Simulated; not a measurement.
# V(100) / 3 layers Au(100) / V(100): conductance against the set of pseudopotentials, part 2 of 2

A convergence study of V(100) / 3 layers Au(100) / V(100) over the set of pseudopotentials.

unnamed code; plane-wave DFT, PBE, JTH PAW files; ballistic transport by layer matching (Landauer), zero bias (the session's first sound run).

So far, junction conductance per cell (G₀): step 2 (rung 1, PBE JTH) 0.560; step 3 (PBE norm-conserving, cutoff 1142.88 eV) 0.556. Also lead conductance per cell (G₀): step 2 2.52; step 3 2.51.

### Step 4. Rung 3, cutoff 1142.88 eV

This rung of a ladder sets the set of pseudopotentials to nc-standard, with a cutoff of 1142.88 eV.

This step: plane-wave DFT, PBE, norm-conserving files (standard); ballistic transport by layer matching (Landauer), zero bias.

Input file input.yaml:

```yaml
crystal:
  lattice:
    - [3.026, 0.0, 0.0]
    - [0.0, 3.026, 0.0]
    - [0.0, 0.0, 22.1987788557]
  atoms:
    - { symbol: V, position: [0.0, 0.0, 0.0340784511] }
    - { symbol: V, position: [0.5, 0.5, 0.1022353533] }
    - { symbol: V, position: [0.0, 0.0, 0.1703922556] }
    - { symbol: V, position: [0.5, 0.5, 0.2385491578] }
    - { symbol: V, position: [0.0, 0.0, 0.30670606] }
    - { symbol: Au, position: [0.5, 0.5, 0.382496857] }
    - { symbol: Au, position: [0.0, 0.0, 0.4659215489] }
    - { symbol: Au, position: [0.5, 0.5, 0.5493462407] }
    - { symbol: V, position: [0.0, 0.0, 0.6251370378] }
    - { symbol: V, position: [0.5, 0.5, 0.69329394] }
    - { symbol: V, position: [0.0, 0.0, 0.7614508422] }
    - { symbol: V, position: [0.5, 0.5, 0.8296077444] }
    - { symbol: V, position: [0.0, 0.0, 0.8977646467] }
    - { symbol: V, position: [0.5, 0.5, 0.9659215489] }
kpoints:
  mp_grid: { grid: [10, 10, 2] }
hamiltonian:
  xc: pbe
  pseudopotentials: { kind: nc, accuracy: standard }
scf:
  occupations: { method: fermi_dirac, width: 0.1 }
output:
  transmission:
    leads: [[0, 1]]
    kmesh: [16, 16]
    e_range: [-0.27, 0.27]
    de: 0.036
```

The run is started by

```bash
> dft run input.yaml --threads 4 --pin off --max-ram 8192MiB --backend cpu --events-out ev --progress --plain --runs-dir out
```

Numbers of over 12 decimals in the logs are rounded to 6 here.

The log of the run:

```text
[...]
Crystal: 14 atoms, lattice volume = 203.267 Å³
Basis set: ecut = 1142.878222 eV, 17863 PW (Γ)
Bands: 120, of which v1, the nominal top of the filled ones, is band 100 counted from 1 (99 counted from 0)
Symmetry: 16 space group operations
[...]
k-points: 42 of 200
[...]
--- Transmission ---
  basis      : 221 plane waves across, 58 finite elements along
  points     : 45, standing for a mesh of 16 x 16
[...]
filled         : 10.2 meV over the level at which it is neutral
    channels       : 2.511719e0 a spin
[...]
slowest decay  : 0.0087 /Å at (0.3750, 0.2500)
  junction   : crystal 0 to crystal 0, -0.45 to 20.23 Å
    transmission   : 5.469357e-1 a spin
[...]
resistance     : 1.6628e-3 Ω µm² beyond half of each lead's own
[key lines of the parts left out:]
SCF converged after 24 iterations
Free energy (F): -34191.343859 eV
Fermi energy:    17.498953 eV
```

Elapsed: 17 min, on 4 threads of Arm Neoverse V1, shared host; peak memory 3.3 GiB.

This step gave:

| Item | Value |
| --- | --- |
| free energy | -34191.3439 eV |
| energy at zero smearing | -34191.0286 eV |
| Fermi energy | 17.50 eV |
| estimated errors of the lead's conductance | 0, 5.8, 1.1 % (band edges, k-mesh, distance from neutral) |
| lead conductance per cell | 2.514 G₀ |
| conductance of the junction | 4.69e14 S/m² |
| junction conductance per cell | 0.5541 G₀ |
| estimated errors of the junction's conductance | 0.2, 3, 19.3, 1.6, 1.2 % (energy step, band edges, k-mesh, leads' steps, distance from neutral) |
| area resistance that the stack adds (contact term taken off, spin by spin) | 1.663 fΩ m² |

The conductance of the junction is 4.7e14 S/m², 0.25 % under the 4.7e14 S/m² of the last finished run, within the error estimates, leads' steps apart, of 19 and 19 %.

### Step 5. Rung 4, cutoff 840 eV

This rung of a ladder sets the set of pseudopotentials to dft, with a cutoff of 840 eV.

This step: plane-wave DFT, PBE, PAW files; ballistic transport by layer matching (Landauer), zero bias.

Edit input.yaml of step 4 so:

```diff
@@ -24,3 +24,3 @@
   xc: pbe
-  pseudopotentials: { kind: nc, accuracy: standard }
+  pseudopotentials: { kind: paw, source: dft }
 scf:
```

The log of the run:

```text
[...]
Crystal: 14 atoms, lattice volume = 203.267 Å³
Basis set: ecut = 840 eV, 11177 PW (Γ)
Bands: 120, of which v1, the nominal top of the filled ones, is band 100 counted from 1 (99 counted from 0)
Symmetry: 16 space group operations
[...]
k-points: 42 of 200
[...]
--- Transmission ---
  basis      : 161 plane waves across, 56 finite elements along
  points     : 45, standing for a mesh of 16 x 16
[...]
filled         : 10.1 meV over the level at which it is neutral
    channels       : 2.511719e0 a spin
[...]
slowest decay  : 0.0220 /Å at (0.3750, 0.2500)
  junction   : crystal 0 to crystal 0, -0.40 to 20.28 Å
    transmission   : 5.473149e-1 a spin
[...]
resistance     : 1.6534e-3 Ω µm² beyond half of each lead's own
[key lines of the parts left out:]
SCF converged after 14 iterations
Free energy (F): -71579.730555 eV
Fermi energy:    17.413676 eV
```

The job ended after 6.9 min (4 threads; peak memory 2.6 GiB; 25 min of CPU time).

Numbers from this step:

| Property | Result |
| --- | --- |
| free energy | -71579.7306 eV |
| energy at zero smearing | -71579.4146 eV |
| Fermi energy | 17.41 eV |
| step of the lead's potential | 2.1 meV |
| lead conductance per cell | 2.519 G₀ |
| conductance of the junction | 4.71e14 S/m² |
| junction conductance per cell | 0.5567 G₀ |
| estimated errors of the junction's conductance | 0.1, 0, 19.2, 1.9, 1.2 % (energy step, band edges, k-mesh, leads' steps, distance from neutral) |
| area resistance that the stack adds (contact term taken off, spin by spin) | 1.653 fΩ m² |

Per spin. Table of transmission, zone mean by energy, zero at the Fermi level:

| energy (eV) | transmission, zone mean |
| --- | --- |
| -0.270 | 0.489 |
| -0.234 | 0.525 |
| -0.198 | 0.526 |
| -0.162 | 0.553 |
| -0.126 | 0.597 |
| -0.090 | 0.614 |
| -0.054 | 0.621 |
| -0.018 | 0.549 |
| 0.018 | 0.547 |
| 0.054 | 0.532 |
| 0.090 | 0.482 |
| 0.126 | 0.496 |
| 0.162 | 0.474 |
| 0.198 | 0.448 |
| 0.234 | 0.468 |
| 0.270 | 0.452 |

The conductance of the junction is 4.7e14 S/m², 0.48 % over the 4.7e14 S/m² of the last finished run, within the error estimates, leads' steps apart, of 19 and 19 %.

### Step 6. The ladder

Times are for 4 threads of Arm Neoverse V1, shared host. The runs compared:

| no. | rung | conductance of the junction (S/m²) | area resistance that the stack adds (contact term taken off, spin by spin) (fΩ m²) | time | memory (GiB) |
| --- | --- | --- | --- | --- | --- |
| 1 | jth | 4.74e14 | 1.643 | 25 min | 4.7 |
| 2 | nc-default | 4.70e14 | 1.657 | 17 min | 3.3 |
| 3 | nc-standard | 4.69e14 | 1.663 | 17 min | 3.3 |
| 4 | dft | 4.71e14 | 1.653 | 6.9 min | 2.6 |

The runs together. Transmission, zone mean against energy, zero at the Fermi level:

| energy (eV) | jth | nc-default | nc-standard | dft |
| --- | --- | --- | --- | --- |
| -0.270 | 0.491 | 0.487 | 0.487 | 0.489 |
| -0.234 | 0.527 | 0.524 | 0.524 | 0.525 |
| -0.198 | 0.528 | 0.524 | 0.525 | 0.526 |
| -0.162 | 0.556 | 0.552 | 0.552 | 0.553 |
| -0.126 | 0.601 | 0.597 | 0.596 | 0.597 |
| -0.090 | 0.619 | 0.614 | 0.613 | 0.614 |
| -0.054 | 0.625 | 0.611 | 0.612 | 0.621 |
| -0.018 | 0.550 | 0.555 | 0.551 | 0.549 |
| 0.018 | 0.553 | 0.548 | 0.547 | 0.547 |
| 0.054 | 0.536 | 0.532 | 0.531 | 0.532 |
| 0.090 | 0.484 | 0.482 | 0.482 | 0.482 |
| 0.126 | 0.497 | 0.493 | 0.493 | 0.496 |
| 0.162 | 0.475 | 0.456 | 0.456 | 0.474 |
| 0.198 | 0.450 | 0.448 | 0.447 | 0.448 |
| 0.234 | 0.470 | 0.468 | 0.467 | 0.468 |
| 0.270 | 0.455 | 0.452 | 0.452 | 0.452 |

### Step 7. Outcome

| Item | Value |
| --- | --- |
| conductance, set of pseudopotentials jth | 0.4735×10¹⁵ S/m² |
| conductance, set of pseudopotentials nc-default | 0.4701×10¹⁵ S/m² |
| conductance, set of pseudopotentials nc-standard | 0.4689×10¹⁵ S/m² |
| conductance, set of pseudopotentials dft | 0.4711×10¹⁵ S/m² |

What this shows: Over the ladder the conductance spans 0.99 %. The choices span 0.99 % in the conductance and a factor of 3.7 in time; none of them is the reference. Spin-orbit coupling is left out, which matters for Au. The program's error estimate for the conductance, leads' steps apart, is near 19 %. Au(100) is stretched by 4.9 % in plane to fit V(100), at its own atomic volume.

[Logs are printed without paths, hosts, clocks, repeated set-up lines and the standing remarks that a program may print on its own settings, such as how far it seeks lower states.]

[Hosts, paths, dates, database ids (printed as entryN), source tags and the programs' standing remarks are cut or masked in the printed files.]
